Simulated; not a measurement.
# NiS2 monolayer (2H): from the cell to its phonons, part 2 of 2

Wanted: phonon frequencies of NiS2 monolayer (2H) and what follows from them.

DFT PBE, scalar-relativistic, plane waves, PAW; PAW set soft_1.

So far. Step 4 (Relaxing to small forces for the phonons): The largest force component left is 0.091 meV/Å, within the tolerances set. Step 5 (Zone-centre response): Before it was imposed, the acoustic sum rule was missed by 3.4e-5 eV/Å². Small misses are needed for a sound result but don't prove that mesh and cutoff are converged. The lowest optical mode is real, 116 cm⁻¹.

### Step 6. Phonons on a q mesh

Stability and thermal properties need the whole zone. Linear response on a 6×6×1 q mesh gives force constants as far as a supercell of that size would.

input.yaml

```yaml
crystal:
  lattice:
    - [3.5343673184, 0.0, 0.0]
    - [-1.7671836592, 3.0608518841, 0.0]
    - [0.0, 0.0, 30.0]
  atoms:
    - { symbol: Ni, position: [0.3333333333, 0.6666666667, 0.3333333333] }
    - { symbol: S, position: [0.6666666667, 0.3333333333, 0.3687150661] }
    - { symbol: S, position: [0.6666666667, 0.3333333333, 0.2979516006] }
  periodic: [true, true, false]
kpoints:
  mp_grid: { grid: [18, 18, 1] }
hamiltonian:
  xc: pbe
  pseudopotentials: { kind: paw, paw: { folder: soft_1 } }
scf:
  occupations: { method: methfessel_paxton, width: 0.2 }
output:
  eigenvalues: true
phonons:
  method: dfpt
  qmesh: [6, 6, 1]
  temperatures: { t_max: 1000, t_step: 50 }
  qpath:
    path:
      - [0.0, 0.0, 0.0]
      - [0.5, 0.0, 0.0]
      - [0.33333333, 0.33333333, 0.0]
      - [0.0, 0.0, 0.0]
    npoints: 10
```

Started as:

```
> dft run input.yaml --threads 8 --pin off --max-ram 16384MiB --backend cpu --events-out ev --progress --plain --runs-dir out
```

Numbers of over 12 decimals in the logs are rounded to 6 here.

Output:

```text
[...]
Crystal: 3 atoms, lattice volume = 324.545 Å³
Basis set: ecut = 420 eV, 6299 PW (Γ), exchange–correlation on 48×48×432 points (8 copies of the dense FFT grid, shifted against one another)
Bands: 19, of which v1, the nominal top of the filled ones, is band 15 counted from 1 (14 counted from 0)
Symmetry: 12 space group operations
k-points: 37 of 324 (time reversal used)
[...]
SCF iter   1: F=—  HF=-7645.641878 eV  |F-HF|=—  |Δ(HF+E_count)|=         —  Δρ=5.98e-2  dr2=1.13e1  ethr=3.10e-3  ⟨swp⟩=14.0  Hψ=6522  notcnv=0
[...]
SCF iter  14: F=-7644.023724 eV  HF=-7644.023724 eV  |F-HF|=7.28e-12  |Δ(HF+E_count)|=  1.03e-10  S|Δr|=    0.00e0  Δρ=2.32e-8  dr2=2.22e-12  ethr=1.00e-12  ⟨swp⟩=14.0  Hψ=5955  notcnv=0
SCF 1 converged in 14 iterations: F = -7644.023724 eV  dr2 = 2.22e-12
[...]
phonons: the bands overlap, so this run is a metal and interpolates without the dipole-dipole term. If the crystal is really an insulator or semiconductor, its LO-TO splitting is missing
NSCF: frozen V_eff on 37 k-points
WARN: eigensolver did not converge (k=0): 1 band(s) unlocked after 2 eigensolves, warm-restarted (20 sweeps on the last) at ethr=1.50e-12 eV (storage-precision floor; scheduled 1.00e-12 eV) (lowest unlocked band 18, counted from 0; max residual 8.18e-5 eV among the unlocked bands, 8.18e-5 eV over every band; other slots of this pass that fall short are told together in one closing line; warning suppressed until the next SCF loop or pass starts)
WARN: eigensolver did not converge in 12 slots of this pass, the one above among them; of largest residual over every band (k=30): 1 band(s) unlocked (lowest unlocked band 18, counted from 0; max residual 1.32e-3 eV among the unlocked bands, 1.32e-3 eV over every band); of lowest unlocked band (k=0): band 18
[...]
DFPT response loops at q = (0, 0, 0) (fractional): preconditioner auto → none (partly filled bands, converged f_vac=0.807); β = 0.50; Broyden in place of MSR1
[...]
SCF converged after 14 iterations
[...]
Free energy (F): -7644.023724 eV
[...]
Internal energy: -7644.033162 eV  (E = F + TS)
E sigma→0 (E₀):  -7644.026083 eV
Entropy (-TS):   0.009438 eV (3.146 meV/atom)
Fermi energy:    -3.743582 eV
[...]
--- Band table (eV; the first three rows and the last of 37) ---
  k-point 0: bands = [... 11 lower, -5.5386, -3.7700, -3.7700, -3.6285, -3.6285, -3.5647, -1.6782, -0.3777]
  k-point 1: bands = [... 11 lower, -5.5559, -3.9188, -3.8335, -3.7828, -3.6100, -3.4819, -1.4655, -0.3334]
  k-point 2: bands = [... 11 lower, -5.6106, -4.2387, -4.0878, -4.0068, -3.5588, -3.3484, -0.9826, -0.2020]
  k-point 36: bands = [... 11 lower, -6.2713, -6.2533, -6.0297, -5.1050, -3.7298, -1.7441, 1.5870, 2.1084]
--- Phonons (Γ-DFPT): 4 representative perturbations + reference (Σ response iterations 20) ---
  ASR residual: 2.888e-5 → 0.000e0 eV/Å²; symmetrization residual: 2.913e-6 eV/Å²
  ASR residual per site (eV/Å²): 2.89e-5 1.91e-5 1.91e-5
  Γ frequencies (cm⁻¹): 0.00 0.00 0.00 116.25 159.42 159.42 165.83 165.83 433.68
--- Phonons (arbitrary-q DFPT): 7 irreducible q on the 6×6×1 mesh ---
  q = [0.0000, 0.0000, 0.0000] (star 1, of the zone-centre solve; hermiticity 5.08e-7, symmetrization 3.80e-12): -0.00 0.00 0.00 116.25 159.42 159.42 165.83 165.83 433.68
  q = [0.0000, 0.1667, 0.0000] (star 6, 6 solved perturbations on 171 of 324 k-point pairs; hermiticity 6.09e-7, symmetrization 8.25e-9): 23.05 49.83 83.85 133.40 158.62 196.13 201.15 224.51 433.02
[...]
q = [0.1667, 0.1667, 0.0000] (star 6, 4 solved perturbations in 990 linear systems a pass and spin channel, the states on 324 of 324 k-point pairs; hermiticity 4.61e-7, symmetrization 4.28e-10): 57.25 84.66 96.81 150.70 171.80 207.05 233.27 253.04 424.28
[...]
sum rule: each row above includes the acoustic sum rule's correction from the zone centre's row sums; it moved no ω² by more than (0.40 cm⁻¹)²
  mesh force constants: q→R imaginary residual 1.56e-18; ASR residual 2.888e-5 → 0.000e0 eV/Å²; symmetrization residual 5.329e-15 eV/Å²
  interpolated dispersion: 31 rows × 9 modes
  density of states and harmonic sums: on the 24×24×1 q-mesh, interpolated from the force constants of a 6×6×1 supercell (no non-analytic term)
  largest difference from the sums on the solved wave vectors: F 2.81e-2 eV, S 3.48e-5 and C_V 6.73e-6 eV/K
  zero-point energy: 0.104646 eV/cell   skipped modes (ω ≤ 0): 3   left out of the sums: 5.79e-4 of the cell's modes: C_V's classical limit lies that fraction below 3 k_B per atom; for a crystal, a wire or a layer, F and S can be off by more, and a phonons.interpolated_qmesh denser along its periods is the remedy for the sampling
```

The job ended after 30 min (8 threads of Arm Neoverse N1, shared host; peak memory 4.8 GiB; 2.6 h of CPU time).

Numbers from this step:

```
sum-rule residual before enforcement                       : 2.89e-5 eV/Å²
lowest frequency on the path                               : 0 cm⁻¹
highest frequency on the path or at a solved wavevector    : 433.9 cm⁻¹
mean frequency                                             : 187.6 cm⁻¹
lowest mode on the q mesh (acoustic modes at Γ apart)      : 23.05 cm⁻¹
zero-point energy per atom                                 : 34.88 meV
heat capacity at 300 K                                     : 22.95 J/(mol atoms K)
vibrational entropy at 300 K                               : 33.01 J/(mol atoms K)
edges of the widest gap between branches, on path and mesh : 269.4, 405.3 cm⁻¹
```

Frequencies (cm⁻¹) solved at each irreducible wavevector; negative means imaginary. Frequencies by wavevector, by row:

```tsv
q in reciprocal lattice units	star	mode 1	mode 2	mode 3	mode 4	mode 5	mode 6	mode 7	mode 8	mode 9
0 0 0	1	0	0	0	116.2	159.4	159.4	165.8	165.8	433.7
0 0.1667 0	6	23.1	49.8	83.8	133.4	158.6	196.1	201.2	224.5	433
0 0.3333 0	6	74.2	74.5	114.5	159.3	176.6	210.4	230.3	267.1	428.3
0 -0.5 0	3	75.6	110	119.9	163.3	165.2	227.7	238.4	268.3	425.9
0.1667 0.1667 0	6	57.2	84.7	96.8	150.7	171.8	207.1	233.3	253	424.3
0.1667 0.3333 0	12	82.6	100.6	107.1	162	171.4	219.3	235	268.4	416.6
0.3333 0.3333 0	2	65.3	112.4	117.8	154.4	184.7	207.1	230.4	266	405.3
```

Interpolated from a 6×6×1 q mesh. The phonon branches at the labelled points (cm⁻¹):

```tsv
point	branch 1	branch 2	branch 3	branch 4	branch 5	branch 6	branch 7	branch 8	branch 9
Γ	0	0	0	116	159	159	166	166	434
halfway	48	66	106	157	161	204	220	254	430
M	76	110	120	163	165	228	238	268	426
halfway	82	110	111	160	172	221	235	268	416
K	65	112	118	154	185	207	230	266	405
halfway	57	85	97	151	172	207	233	253	424
Γ	0	0	0	116	159	159	166	166	434
```

The phonon branches as a text plot (rows in cm⁻¹):

```
    425 |**************************               ***************
    407 |                          ***************
    389 |
    371 |
    353 |
    334 |
    316 |
    298 |
    280 |
    262 |         **********************************
    244 |       **      ***********            **********
    226 |         *****************************     *******
    208 |     **********             **********************
    190 |   ****                        ***              ****
    172 |*****      ********************   ***********       ****
    154 |*  **************    ***************  **************   *
    136 |     ****                                       **
    118 |*****      *************************              ******
     99 |       ****    ****                 ************
     81 |     **      ****************       **************
     63 |   **  ******                *******       **   ****
     45 |     **  **                                  ***  **
     27 | ********                                       **  ***
      9 |*****                                             ******
         Γ                   M           K                      Γ
```

Tetrahedra on a 24×24×1 mesh, mean over bins of 5 cm-1. Interpolated from a 6×6×1 q mesh. Phonon density of states against wavenumber; read off at these points:

wavenumber (cm⁻¹), phonon density of states (1/cm⁻¹/cell) and a bar:
```
        2      0.003 #
       12      0.006 ##
       28      0.008 ##
       38      0.009 ##
       48      0.011 ###
       62      0.016 ####
       72      0.035 #########
       82      0.068 ##################
       98      0.030 ########
      108      0.079 #####################
      118      0.034 #########
      132      0.005 #
      142      0.006 ##
      152      0.022 ######
      162      0.096 ##########################
      168      0.031 ########
      172      0.098 ##########################
      178      0.036 #########
      188      0.008 ##
      202      0.029 ########
      212      0.042 ###########
      222      0.041 ###########
      232      0.082 ######################
      248      0.007 ##
      258      0.012 ###
      268      0.113 ##############################
      282      0.000 
      292      0.000 
      302      0.000 
      318      0.000 
      328      0.000 
      338      0.000 
      352      0.000 
      362      0.000 
      372      0.000 
      388      0.000 
      398      0.000 
      408      0.013 ####
      422      0.042 ###########
      432      0.040 ###########
```

The partial phonon density of states has structure finer than the step of the table below, so its rows give means over 20 cm⁻¹, whole bins alone (the curve runs from -10 to 457 cm⁻¹). Peaks (cm⁻¹: height): Ni 81.0: 0.0452, 110.4: 0.0507, 172.1: 0.0196, 233.7: 0.0189, 266.0: 0.0103; S 78.1: 0.0200, 107.5: 0.0203, 160.3: 0.0850, 216.1: 0.0429, 233.7: 0.0570, 269.0: 0.0548, 427.6: 0.0459.

Phonopy on the run's constants, 19x19x1 mesh, Gaussian sigma 3.3 cm-1. Interpolated from a 6×6×1 q mesh. Partial phonon density of states against wavenumber; means over each step; values in 1/cm⁻¹/cell:

```tsv
wavenumber (cm⁻¹)	Ni	S
0	0.00107	0.00127
20	0.00299	0.00358
40	0.00465	0.00485
60	0.0103	0.00735
80	0.0332	0.0153
100	0.0288	0.0130
120	0.0198	0.00812
140	0.00229	0.00518
160	0.00797	0.0541
180	0.00988	0.0240
200	0.00336	0.0193
220	0.00699	0.0381
240	0.00903	0.0270
260	0.00467	0.0250
280	0.00119	0.00754
300	0	0
320	0	0
340	0	0
360	0	0
380	0	0
400	3.2e-4	0.00362
420	0.00285	0.0321
440	4.8e-4	0.0107
```

Harmonic thermodynamic functions per atom, from the density of states. Interpolated from a 6×6×1 q mesh. Thermodynamic functions, by row:

```tsv
T (K)	F_vib (meV/atom)	S (J/mol-atom/K)	C_V (J/mol-atom/K)
0	34.88	0	0
100	30.12	11.49	14.73
200	11.32	24.07	20.97
300	-18.5	33.01	22.95
400	-56.34	39.74	23.76
500	-100.4	45.09	24.16
600	-149.5	49.52	24.39
700	-202.8	53.29	24.53
800	-259.8	56.57	24.62
900	-319.9	59.47	24.69
1000	-382.9	62.08	24.73
```

Symmetry leaves 7 wavevectors to solve. The lowest mode among them, the acoustic zeros apart, lies at q = (0, 0.167, 0) and is real, 23.1 cm⁻¹.

### Step 7. Another isotope, element Ni, natural mass 58.6934 amu

An isotope changes the mass and not the force constants, so no new electronic calculation is needed; the shifts show which modes move this element.

The same force constants with the mass of Ni changed from 58.693 to 63.928 u (phonopy, no LO-TO term). Both lists are sorted by frequency; levels can cross, so a row need not hold one and the same mode. Modes under 3 cm⁻¹ are left out. Isotope shifts, by row:

```tsv
q	rank	natural mass (cm⁻¹)	changed mass (cm⁻¹)
0 0 0	4	116.2	113.7
0 0 0	5	159.4	156
0 0 0	6	159.4	156
0 0 0	7	165.8	165.8
0 0 0	8	165.8	165.8
0 0 0	9	433.7	433.7
0 0.1667 0	1	23.05	22.62
0 0.1667 0	2	49.83	48.65
0 0.1667 0	3	83.85	81.34
0 0.1667 0	4	133.4	130.9
0 0.1667 0	5	158.6	158.6
0 0.1667 0	6	196.1	195.2
0 0.1667 0	7	201.2	197.4
0 0.1667 0	8	224.5	222
0 0.1667 0	9	433	432.5
0 0.3333 0	1	74.16	72.41
0 0.3333 0	2	74.47	72.55
0 0.3333 0	3	114.5	110.4
0 0.3333 0	4	159.3	159.3
0 0.3333 0	5	176.6	173.3
0 0.3333 0	6	210.4	210.4
0 0.3333 0	7	230.3	226.5
0 0.3333 0	8	267.1	266.4
0 0.3333 0	9	428.3	426.8
0 -0.5 0	1	75.58	73.65
0 -0.5 0	2	110	106.5
0 -0.5 0	3	119.9	115.6
0 -0.5 0	4	163.3	163.3
0 -0.5 0	5	165.2	164.2
0 -0.5 0	6	227.7	226.7
0 -0.5 0	7	238.4	234.5
0 -0.5 0	8	268.3	268
0 -0.5 0	9	425.9	424
```

A mode of this element alone would shift by -4.18 %. The highest zone-centre frequency without the field goes from 433.7 to 433.7 cm⁻¹ (+0.0 %). The product of the frequency ratios over all optical modes at Γ is 0.937; the product rule, (m/m′)^(3k/2) (M′/M)^(3/2) with k = 1 such atoms and M the mass of the cell, gives 0.937.

### Step 8. Another isotope, element S, natural mass 32.06 amu

The same for S, from 32.06 to 33.97 u.

The same force constants with the mass of S changed from 32.060 to 33.968 u (phonopy, no LO-TO term). Both lists are sorted by frequency; levels can cross, so a row need not hold one and the same mode. Modes under 3 cm⁻¹ are left out. Isotope shifts, by row:

```tsv
q	rank	natural mass (cm⁻¹)	changed mass (cm⁻¹)
0 0 0	4	116.2	114.7
0 0 0	5	159.4	157.3
0 0 0	6	159.4	157.3
0 0 0	7	165.8	161.1
0 0 0	8	165.8	161.1
0 0 0	9	433.7	421.3
0 0.1667 0	1	23.05	22.68
0 0.1667 0	2	49.83	49.17
0 0.1667 0	3	83.85	83.11
0 0.1667 0	4	133.4	131.3
0 0.1667 0	5	158.6	154.1
0 0.1667 0	6	196.1	191.2
0 0.1667 0	7	201.2	198
0 0.1667 0	8	224.5	219.9
0 0.1667 0	9	433	421.1
0 0.3333 0	1	74.16	73.16
0 0.3333 0	2	74.47	73.6
0 0.3333 0	3	114.5	114
0 0.3333 0	4	159.3	154.7
0 0.3333 0	5	176.6	173.8
0 0.3333 0	6	210.4	204.5
0 0.3333 0	7	230.3	226.4
0 0.3333 0	8	267.1	260
0 0.3333 0	9	428.3	417.2
0 -0.5 0	1	75.58	74.69
0 -0.5 0	2	110	109.2
0 -0.5 0	3	119.9	119.5
0 -0.5 0	4	163.3	158.7
0 -0.5 0	5	165.2	161.2
0 -0.5 0	6	227.7	221.9
0 -0.5 0	7	238.4	234.4
0 -0.5 0	8	268.3	260.9
0 -0.5 0	9	425.9	415.1
```

A mode of this element alone would shift by -2.85 %. The highest zone-centre frequency without the field goes from 433.7 to 421.3 cm⁻¹ (-2.9 %). The product of the frequency ratios over all optical modes at Γ is 0.880; the product rule, (m/m′)^(3k/2) (M′/M)^(3/2) with k = 2 such atoms and M the mass of the cell, gives 0.880.

### Step 9. Results

* space group after relaxation (within 0.01 Å): P-6m2
* area per atom: 3.61 Å²
* electronic character: no gap on this mesh
* highest optical mode at the zone centre (no LO-TO term): 434 cm⁻¹
* lowest optical zone-centre mode: 116 cm⁻¹
* lowest mode on the q mesh (acoustic modes at Γ apart): 23.1 cm⁻¹
* highest frequency on the path or at a solved wavevector: 434 cm⁻¹
* zero-point energy per atom: 34.9 meV
* heat capacity at 300 K: 22.9 J/(mol atoms K)
* vibrational entropy at 300 K: 33.0 J/(mol atoms K)
* imaginary modes on the 6×6×1 q mesh: none

What this shows: The structure is a minimum as far as tested: no mode is imaginary at the 7 irreducible wavevectors of the 6×6×1 mesh, and the softest away from the acoustic zeros lies at 23 cm⁻¹. The optical modes at Γ span 116 to 434 cm⁻¹. The highest mode in this list at Γ, 433.7 cm⁻¹, is mostly motion of S (100 % of the kinetic energy). On the path and the mesh, the widest gap between branches runs from 269 to 405 cm⁻¹. With no gap, or one that is small against the smearing, the frequencies hang on the k mesh and the smearing, most of all near Kohn anomalies. The phonon runs are without spin polarisation, although Ni often carries a moment. In a sheet or slab the interpolated bending branch near Γ is rough, since the rotational sum rule isn't imposed. A phonon run warned that its eigensolver left some bands unconverged in a pass. The starting cell was built on a prototype and not taken from a measurement. These are harmonic frequencies at zero temperature: anharmonic shifts, linewidths and thermal expansion are left out.

[Logs are printed without paths, hosts, clocks, repeated set-up lines and the standing remarks that a program may print on its own settings, such as how far it seeks lower states.]

[Hosts, paths, dates, database ids (printed as entryN), source tags and the programs' standing remarks are cut or masked in the printed files.]
